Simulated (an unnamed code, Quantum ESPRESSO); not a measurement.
# Al(100), 3 layers, 2×2 cell, Cu on a top site: simulated STM images, part 4 of 4

What would a tunnelling microscope show on Al(100), 3 layers, 2×2 cell, Cu on a top site at either bias?

Quantum ESPRESSO 7.5; plane-wave DFT, LDA, GBRV ultrasoft pseudopotentials; geometry and cross-check by the unnamed code with PAW datasets.

So far. Step 2 (Relaxation with the unnamed code): The relaxation lowers the energy by 38 meV an atom. Held were the atoms numbered 1, 2, 3 and 4; the forces quoted are those on the free ones. Step 4 (Potential by pp.x): The vacuum slopes by 48 meV/Å, alike on both sides: the field of the images of an uncorrected polar slab, so these levels are no clean work functions.

## (9) The same in the unnamed code

As a check, the same structure is run in the unnamed code.

Level of this step: plane-wave DFT, PBE, unnamed-code PAW (unnamed code).

input.yaml reads:

```yaml
crystal:
  lattice:
    - [5.7275649276, 0.0, 0.0]
    - [0.0, 5.7275649276, 0.0]
    - [0.0, 0.0, 21.05]
  atoms:
    - { symbol: Al, position: [0.0, 0.0, 0.3562945368] }
    - { symbol: Al, position: [0.0, 0.5, 0.3562945368] }
    - { symbol: Al, position: [0.5, 0.0, 0.3562945368] }
    - { symbol: Al, position: [0.5, 0.5, 0.3562945368] }
    - { symbol: Al, position: [0.2544060815, 0.2544060815, 0.4476775165] }
    - { symbol: Al, position: [0.2544060815, 0.7455939185, 0.4476775165] }
    - { symbol: Al, position: [0.7455939185, 0.2544060815, 0.4476775165] }
    - { symbol: Al, position: [0.7455939185, 0.7455939185, 0.4476775165] }
    - { symbol: Al, position: [0.0, 0.0, 0.5268019882] }
    - { symbol: Al, position: [0.0, 0.5, 0.5424479498] }
    - { symbol: Al, position: [0.5, 0.0, 0.5424479498] }
    - { symbol: Al, position: [0.5, 0.5, 0.5436604645] }
    - { symbol: Cu, position: [0.0, 0.0, 0.6340849868] }
kpoints:
  mp_grid: { grid: [8, 8, 1] }
hamiltonian:
  xc: pbe
scf:
  occupations: { method: fermi_dirac, width: 0.05 }
  convergence: { dr2_threshold: 1.0e-08 }
output:
  band_densities:
    - { e_range: [-0.5, 0.0] }
    - { e_range: [0.0, 0.5] }
    - { e_range: [-1.5, 0.0] }
  write_potential: true
  write_density: true
  volumetric_format: npy
```

Launch:

```
$ dft run input.yaml --threads 4 --pin off --max-ram 8192MiB --backend cpu --events-out ev --progress --plain --runs-dir out
```

Numbers of over 12 decimals in the logs are rounded to 6 here.

The log of the run:

```text
[...]
Crystal: 13 atoms, lattice volume = 690.545 Å³
Basis set: ecut = 420 eV, 13547 PW (Γ)
Bands: 41, of which v1, the nominal top of the filled ones, is band 28 counted from 1 (27 counted from 0)
Symmetry: 8 space group operations
[...]
k-points: 15 of 64
[...]
SCF iter   1: F=—  HF=-13069.708717 eV  |F-HF|=—  |Δ(HF+E_count)|=         —  Δρ=1.72e-3  dr2=4.29e-1  ethr=1.77e-3  ⟨swp⟩=10.8  Hψ=3616  notcnv=0  defer=10
[...]
SCF iter  10: F=-13069.679895 eV  HF=-13069.679895 eV  |F-HF|=4.20e-10  |Δ(HF+E_count)|=   5.87e-9  Δρ=1.98e-7  dr2=4.68e-10  ethr=1.82e-11  ⟨swp⟩=20.4  Hψ=2569  notcnv=0
SCF 1 converged in 10 iterations: F = -13069.679895 eV  dr2 = 4.68e-10
[...]
SCF converged after 10 iterations
Free energy (F): -13069.679895 eV
[...]
Internal energy: -13069.652889 eV  (E = F + TS)
E sigma→0 (E₀):  -13069.666392 eV
Entropy (-TS):   -0.027006 eV (-2.077 meV/atom)
Fermi energy:    -0.177807 eV
[...]
--- Band table (eV; the first three rows and the last of 15) ---
  k-point 0: bands = [... 24 lower, -1.1030, -0.9568, -0.8023, -0.3682, -0.3682, 0.0208, 0.0208, 0.3522, ... 9 higher]
  k-point 1: bands = [... 24 lower, -0.8905, -0.8253, -0.8084, -0.7852, -0.3760, 0.0718, 0.3279, 0.7564, ... 9 higher]
  k-point 2: bands = [... 24 lower, -1.5208, -1.4836, -0.7238, 0.1131, 0.2561, 0.3869, 0.7461, 0.8216, ... 9 higher]
  k-point 14: bands = [... 24 lower, -0.5737, -0.4479, 0.0644, 0.0644, 0.1704, 0.8249, 0.8667, 0.9294, ... 9 higher]
--- Band densities, each state counted as filled ---
  window                                       electrons  max residual (eV)  cut levels
  e_range: [-0.5, 0]                            2.687500             1.6e-5           0
  e_range: [0, 0.5]                             3.156250             1.2e-4           0
  e_range: [-1.5, 0]                            8.843750             1.6e-5           0
```

Elapsed: 12 s, on 4 threads of Arm Neoverse V2, shared host; peak memory 1.2 GiB; 45 s of CPU time.

This step gave:

| Item | Value |
| --- | --- |
| free energy | -13069.6799 eV |
| energy at zero smearing | -13069.6664 eV |
| smearing term TS | 0.02701 eV |
| Fermi energy | -0.1778 eV |
| corrugation, -0.5 to 0 eV, current set at 2.5 Å | 1.014 Å |
| corrugation, -0.5 to 0 eV, current set at 3.5 Å | 0.9432 Å |
| decay constant κ of the states from -0.5 to 0 eV (the density falls as exp(−2κz)) | 1.195 Å⁻¹ |
| apparent barrier height (κ/0.512)², -0.5 to 0 eV | 5.445 eV |
| corrugation, 0 to 0.5 eV, current set at 3.5 Å | 2.212 Å |
| decay constant κ of the states from 0 to 0.5 eV (the density falls as exp(−2κz)) | 0.9997 Å⁻¹ |
| apparent barrier height (κ/0.512)², 0 to 0.5 eV | 3.808 eV |
| corrugation, -1.5 to 0 eV, current set at 2.5 Å | 1.176 Å |
| corrugation, -1.5 to 0 eV, current set at 3.5 Å | 1.058 Å |
| decay constant κ of the states from -1.5 to 0 eV (the density falls as exp(−2κz)) | 1.224 Å⁻¹ |

Tip height over the top atom over a1 and a2. Window -0.5 to 0 eV about the Fermi level; constant current, set by the mean density at 2.5 Å.

Ten even steps from '0' (2.00 Å) to '9' (3.01 Å), each cell a mean:
```
999998776543221112334567889999
999988766543221112234567788999
999887765433211111234556778899
888877655432111011223455677888
777766544321100000122345566777
666655433211000000011234455666
555444322110000000001122344555
444332211000000000000111233344
332221110000000000000001122223
222111000000000000000000111122
111110000000000000000000011111
211111000000000000000000011111
222211100000000000000000112222
333322111000000000000011222333
444443221100000000000112334444
665554432110000000011223445556
777665543221000000112334556677
888776654322110001123445667788
888887665432211111233456778888
999888766543211112234566788999
999988776543221112334567889999
999998776543221122344567889999
```
Columns: a1 from 0 to 0.975; rows upwards: a2 from 0 to 0.975.

Tip height over the top atom over a1 and a2. Window -0.5 to 0 eV about the Fermi level; constant current, set by the mean density at 3.5 Å.

Values in Å, 12 rows by 16 columns, each cell a mean:
```
3.92 3.89 3.84 3.75 3.64 3.51 3.37 3.28 3.26 3.33 3.45 3.59 3.71 3.80 3.87 3.91
3.85 3.83 3.77 3.69 3.57 3.45 3.32 3.23 3.21 3.27 3.40 3.52 3.65 3.74 3.81 3.85
3.74 3.72 3.66 3.58 3.46 3.35 3.23 3.15 3.14 3.19 3.30 3.42 3.54 3.63 3.70 3.73
3.57 3.55 3.50 3.42 3.32 3.22 3.12 3.07 3.06 3.10 3.18 3.27 3.38 3.47 3.53 3.57
3.40 3.38 3.33 3.26 3.18 3.11 3.05 3.02 3.01 3.03 3.08 3.15 3.23 3.30 3.36 3.39
3.28 3.26 3.21 3.16 3.10 3.05 3.01 3.00 2.99 3.00 3.03 3.07 3.13 3.19 3.24 3.27
3.30 3.28 3.24 3.18 3.11 3.06 3.02 3.00 3.00 3.01 3.04 3.09 3.15 3.21 3.27 3.30
3.45 3.43 3.37 3.30 3.22 3.13 3.07 3.03 3.02 3.05 3.11 3.18 3.27 3.35 3.41 3.44
3.63 3.60 3.55 3.47 3.36 3.25 3.15 3.09 3.08 3.12 3.21 3.32 3.43 3.52 3.59 3.62
3.78 3.76 3.70 3.62 3.50 3.38 3.26 3.18 3.16 3.22 3.33 3.45 3.58 3.67 3.74 3.77
3.88 3.85 3.80 3.72 3.60 3.47 3.34 3.25 3.23 3.29 3.42 3.55 3.67 3.77 3.84 3.87
3.92 3.90 3.84 3.76 3.65 3.52 3.38 3.28 3.26 3.33 3.46 3.59 3.72 3.81 3.88 3.92
```
Columns: a1 from 0 to 0.975; rows upwards: a2 from 0 to 0.975.

## (10) Self-consistent run, with nosym = True, mixing_beta = 0.7 and electron_maxstep = 60

How much does a setting matter? One run is repeated with a change.

Level of this step: plane-wave DFT, LDA, GBRV ultrasoft pseudopotentials (Quantum ESPRESSO 7.5).

scf.w0.in reads:

```
&control
  prefix = 'scf.w0'
  outdir = './out'
  pseudo_dir = './pseudo'
  calculation = 'scf'
  tprnfor = .true.
/
&system
  ibrav = 0
  nat = 13
  ntyp = 2
  ecutwfc = 40
  ecutrho = 200
  occupations = 'smearing'
  smearing = 'gaussian'
  degauss = 0.01
  nosym = .true.
/
&electrons
  conv_thr = 1e-07
  mixing_beta = 0.7
  electron_maxstep = 60
  mixing_mode = 'local-TF'
/
ATOMIC_SPECIES
  Al  26.9815  al_lda_v1.uspp.F.UPF
  Cu  63.5460  cu_lda_v1.2.uspp.F.UPF
CELL_PARAMETERS angstrom
  5.72756492760000 0.00000000000000 0.00000000000000
  0.00000000000000 5.72756492760000 0.00000000000000
  0.00000000000000 0.00000000000000 21.05000000000000
ATOMIC_POSITIONS crystal
  Al  0.000000000000 0.000000000000 0.356294536800
  Al  0.000000000000 0.500000000000 0.356294536800
  Al  0.500000000000 0.000000000000 0.356294536800
  Al  0.500000000000 0.500000000000 0.356294536800
  Al  0.254406081544 0.254406081544 0.447677516497
  Al  0.254406081544 0.745593918456 0.447677516497
  Al  0.745593918456 0.254406081544 0.447677516497
  Al  0.745593918456 0.745593918456 0.447677516497
  Al  0.000000000000 0.000000000000 0.526801988216
  Al  -0.000000000000 0.500000000000 0.542447949782
  Al  0.500000000000 0.000000000000 0.542447949782
  Al  0.500000000000 0.500000000000 0.543660464530
  Cu  0.000000000000 0.000000000000 0.634084986842
K_POINTS automatic
  4 4 1 0 0 0
```

Launch:

```
$ OMP_NUM_THREADS=1 mpirun -n 4 pw.x -nk 1 -in scf.w0.in > scf.w0.out
```

The log of the run:

```text
[banner, memory and clock lines left out]
Program PWSCF v.7.5 starts
[citation notice left out]

[...]
bravais-lattice index     =            0
     lattice parameter (alat)  =      10.8235  a.u.
     unit-cell volume          =    4660.0303 (a.u.)^3
     number of atoms/cell      =           13
     number of atomic types    =            2
     number of electrons       =        55.00
     number of Kohn-Sham states=           34
     kinetic-energy cutoff     =      40.0000  Ry
     charge density cutoff     =     200.0000  Ry
     scf convergence threshold =      1.0E-07
     mixing beta               =       0.7000
     number of iterations used =            8  local-TF  mixing
     Exchange-correlation= SLA  PZ   NOGX NOGC
                           (   1   1   0   0   0   0   0)

[...]
PseudoPot. # 1 for Al read from file:
     ./pseudo/al_lda_v1.uspp.F.UPF
     Pseudo is Ultrasoft + core correction, Zval =  3.0
     Generated by new atomic code, or converted to UPF format
     Using radial grid of  893 points,  3 beta functions with:
                l(1) =   0
                l(2) =   1
                l(3) =   2
     Q(r) pseudized with  8 coefficients,  rinner =    0.900   0.900   0.900
                                                       0.900   0.900

     PseudoPot. # 2 for Cu read from file:
     ./pseudo/cu_lda_v1.2.uspp.F.UPF
     Pseudo is Ultrasoft + core correction, Zval = 19.0
     Generated by new atomic code, or converted to UPF format
     Using radial grid of  867 points,  6 beta functions with:
                l(1) =   0
                l(2) =   0
                l(3) =   1
                l(4) =   1
                l(5) =   2
                l(6) =   2
     Q(r) pseudized with  8 coefficients,  rinner =    1.150   1.150   1.150
                                                       1.150   1.150

     atomic species   valence    mass     pseudopotential
     Al                3.00    26.98150     Al( 1.00)
     Cu               19.00    63.54600     Cu( 1.00)

     No symmetry found

[...]
number of k points=    10  Gaussian smearing, width (Ry)=  0.0100
[...]
Dense  grid:   222647 G-vectors     FFT dimensions: (  50,  50, 180)

     Smooth grid:   159217 G-vectors     FFT dimensions: (  45,  45, 162)

     Initial potential from superposition of free atoms

     starting charge      53.9737, renormalised to      55.0000

     negative rho (up, down):  6.466E-04 0.000E+00
     Starting wfcs are   61 randomized atomic wfcs

     Self-consistent Calculation

     iteration #  1     ecut=    40.00 Ry     beta= 0.70
     Davidson diagonalization with overlap
     ethr =  1.00E-02,  avg # of iterations =  3.4

     negative rho (up, down):  1.340E-01 0.000E+00

     total energy              =    -482.26031893 Ry
     estimated scf accuracy    <      33.69786964 Ry

     iteration #  2     ecut=    40.00 Ry     beta= 0.70
[...]
negative rho (up, down):  1.411E-01 0.000E+00

[...]
total energy              =    -482.37154561 Ry
     estimated scf accuracy    <       5.54654228 Ry

     iteration #  3     ecut=    40.00 Ry     beta= 0.70
[...]
negative rho (up, down):  9.323E-02 0.000E+00

[...]
total energy              =    -482.74942663 Ry
     estimated scf accuracy    <       0.13700162 Ry

     iteration #  4     ecut=    40.00 Ry     beta= 0.70
[...]
negative rho (up, down):  8.401E-02 0.000E+00

[...]
total energy              =    -482.79944789 Ry
     estimated scf accuracy    <       0.30642923 Ry

     iteration #  5     ecut=    40.00 Ry     beta= 0.70
[...]
negative rho (up, down):  4.602E-02 0.000E+00

[...]
total energy              =    -482.78088040 Ry
     estimated scf accuracy    <       0.06647465 Ry

     iteration #  6     ecut=    40.00 Ry     beta= 0.70
[...]
negative rho (up, down):  2.961E-02 0.000E+00

[...]
total energy              =    -482.79726183 Ry
     estimated scf accuracy    <       0.20623464 Ry

[...]
iteration # 18     ecut=    40.00 Ry     beta= 0.70
[...]
negative rho (up, down):  6.574E-04 0.000E+00

[...]
total energy              =    -482.79246102 Ry
     estimated scf accuracy    <       0.00000034 Ry

     iteration # 19     ecut=    40.00 Ry     beta= 0.70
[...]
negative rho (up, down):  6.692E-04 0.000E+00

[...]
total energy              =    -482.79246122 Ry
     estimated scf accuracy    <       0.00000027 Ry

     iteration # 20     ecut=    40.00 Ry     beta= 0.70
[...]
negative rho (up, down):  6.660E-04 0.000E+00

[...]
total energy              =    -482.79246120 Ry
     estimated scf accuracy    <       0.00000010 Ry

     iteration # 21     ecut=    40.00 Ry     beta= 0.70
[...]
negative rho (up, down):  6.603E-04 0.000E+00

[...]
End of self-consistent calculation

          k = 0.0000 0.0000 0.0000 ( 19917 PWs)   bands (ev):

  -111.5785 -69.6121 -69.3684 -69.3684 -10.8436  -8.4829  -6.6242  -6.4076
    -6.3268  -6.3268  -5.2429  -4.3958  -4.1551  -4.0596  -4.0596  -3.0345
    -2.8852  -2.8852  -2.6451  -2.6451  -2.5912  -2.5516  -2.5440  -1.5728
    -1.3101  -1.0782  -1.0031  -0.4799  -0.4799  -0.1509  -0.1509   0.0998
     0.9437   1.0520

          k = 0.0000 0.2500 0.0000 ( 19898 PWs)   bands (ev):

  -111.5785 -69.6121 -69.3684 -69.3684 -10.5639  -8.3698  -8.1779  -6.2526
    -6.0570  -6.0189  -4.9725  -4.1744  -4.0409  -4.0136  -3.9520  -3.7555
    -3.2285  -2.8873  -2.8047  -2.6964  -2.5433  -2.4944  -2.1469  -1.6849
    -1.6412  -1.6325  -0.9268  -0.1011   0.0859   0.3034   0.6092   0.6345
     1.1678   1.7177

[...]
the Fermi energy is    -0.4736 ev

!    total energy              =    -482.79246122 Ry
     estimated scf accuracy    <          5.1E-09 Ry
     smearing contrib. (-TS)   =      -0.00238728 Ry
     internal energy E=F+TS    =    -482.79007394 Ry

     The total energy is F=E-TS. E is the sum of the following terms:
     one-electron contribution =   -1294.09084789 Ry
     hartree contribution      =     654.77757694 Ry
     xc contribution           =     -88.22648925 Ry
     ewald contribution        =     244.74968626 Ry

     convergence has been achieved in  21 iterations

     negative rho (up, down):  6.603E-04 0.000E+00

     Forces acting on atoms (cartesian axes, Ry/au):

     atom    1 type  1   force =    -0.00000014    0.00000024    0.00883245
     atom    2 type  1   force =    -0.00000012    0.00000026    0.00756745
     atom    3 type  1   force =    -0.00000008    0.00000036    0.00756750
     atom    4 type  1   force =    -0.00000020    0.00000024    0.00417468
     atom    5 type  1   force =     0.00007454    0.00007493    0.00028231
     atom    6 type  1   force =     0.00007454   -0.00007431    0.00028226
     atom    7 type  1   force =    -0.00007479    0.00007497    0.00028239
     atom    8 type  1   force =    -0.00007490   -0.00007431    0.00028229
     atom    9 type  1   force =    -0.00000017    0.00000027    0.00500299
     atom   10 type  1   force =    -0.00000007    0.00000023   -0.00412260
     atom   11 type  1   force =    -0.00000015    0.00000028   -0.00412263
     atom   12 type  1   force =    -0.00000018    0.00000030   -0.00640076
     atom   13 type  2   force =     0.00000173   -0.00000347   -0.01962833

     Total force =     0.026374     Total SCF correction =     0.000166

[...]
```

Beside the run it was changed from:

```
        quantity   this run  unchanged run  difference
free energy (eV)  -6568.726      -6568.726     -5.4e-7
  SCF iterations         21             21
```

The free energy moves by -4.2e-05 meV an atom.

## (11) Ground state, with input_dft = vdw-df4

One more run, with a changed input.

scf.bad.in reads:

```
&control
  prefix = 'scf.bad'
  outdir = './out'
  pseudo_dir = './pseudo'
  calculation = 'scf'
  tprnfor = .true.
/
&system
  ibrav = 0
  nat = 13
  ntyp = 2
  ecutwfc = 40
  ecutrho = 200
  occupations = 'smearing'
  smearing = 'gaussian'
  degauss = 0.01
  input_dft = 'vdw-df4'
/
&electrons
  conv_thr = 1e-07
  mixing_beta = 0.4
  electron_maxstep = 60
  mixing_mode = 'local-TF'
/
ATOMIC_SPECIES
  Al  26.9815  al_lda_v1.uspp.F.UPF
  Cu  63.5460  cu_lda_v1.2.uspp.F.UPF
CELL_PARAMETERS angstrom
  5.72756492760000 0.00000000000000 0.00000000000000
  0.00000000000000 5.72756492760000 0.00000000000000
  0.00000000000000 0.00000000000000 21.05000000000000
ATOMIC_POSITIONS crystal
  Al  0.000000000000 0.000000000000 0.356294536800
  Al  0.000000000000 0.500000000000 0.356294536800
  Al  0.500000000000 0.000000000000 0.356294536800
  Al  0.500000000000 0.500000000000 0.356294536800
  Al  0.254406081544 0.254406081544 0.447677516497
  Al  0.254406081544 0.745593918456 0.447677516497
  Al  0.745593918456 0.254406081544 0.447677516497
  Al  0.745593918456 0.745593918456 0.447677516497
  Al  0.000000000000 0.000000000000 0.526801988216
  Al  -0.000000000000 0.500000000000 0.542447949782
  Al  0.500000000000 0.000000000000 0.542447949782
  Al  0.500000000000 0.500000000000 0.543660464530
  Cu  0.000000000000 0.000000000000 0.634084986842
K_POINTS automatic
  4 4 1 0 0 0
```

Launch:

```
$ OMP_NUM_THREADS=1 mpirun -n 4 pw.x -nk 1 -in scf.bad.in > scf.bad.out
```

The log of the run:

```text
[banner, memory and clock lines left out]
Program PWSCF v.7.5 starts

          URL

 %%%%%%%%%%%%%%%%%%%%%%%%%%%%%%%%%%%%%%%%%%%%%%%%%%%%%%%%%%%%%%%%%%%%%%%%%%%%%%
     Error in routine set_dft_from_name (1):
     obsolete XC label, use VDW-DF-OB86
 %%%%%%%%%%%%%%%%%%%%%%%%%%%%%%%%%%%%%%%%%%%%%%%%%%%%%%%%%%%%%%%%%%%%%%%%%%%%%%

     stopping ...
[the rest left out]
```

The program refused the input before any cycle.

The program's message: “Error in routine set_dft_from_name (1): obsolete XC label, use VDW-DF-OB86”

The change that led to it: system.input_dft = "vdw-df4".

The message: “set_dft_from_name (1): obsolete XC label, use VDW-DF-OB86”. input_dft takes only names from the program's list.

## (12) What came out

```yaml
corrugation_minus_0p5_to_0_ev_current_set_at_2p5_a: 1.14 Å
corrugation_0_to_0p5_ev_current_set_at_3p5_a: 1.91 Å
corrugation_minus_1p5_to_0_ev_current_set_at_2p5_a: 1.19 Å
```

**Reading.** The largest range of heights, 1.91 Å, belongs to the window 0 to 0.5 eV. For filled states (-0.5 to 0 eV) the brightest point lies 0.0 Å, in the plane, from a top Cu atom, and the map's contrast (largest over least) is 16. For empty states (0 to 0.5 eV) the brightest point lies 0.0 Å, in the plane, from a top Cu atom, and the map's contrast (largest over least) is 42. Corrugations from the two codes differ by at most 0.31 Å; the cause was not traced. The unnamed code ran under PBE. The images are Tersoff-Hamann maps for an s-wave tip at heights below those of a real microscope, with no tip-induced band bending.

[Logs are printed without paths, hosts, clocks, repeated set-up lines and the standing remarks that a program may print on its own settings, such as how far it seeks lower states.]

[Hosts, paths, dates, database ids (printed as entryN), source tags and the programs' standing remarks are cut or masked in the printed files.]

[Maps of the electrostatic potential energy from the unnamed code leave out the sawtooth potential of an applied field or a dipole correction, so their vacuum need not be flat; planar profiles and work functions include it.]
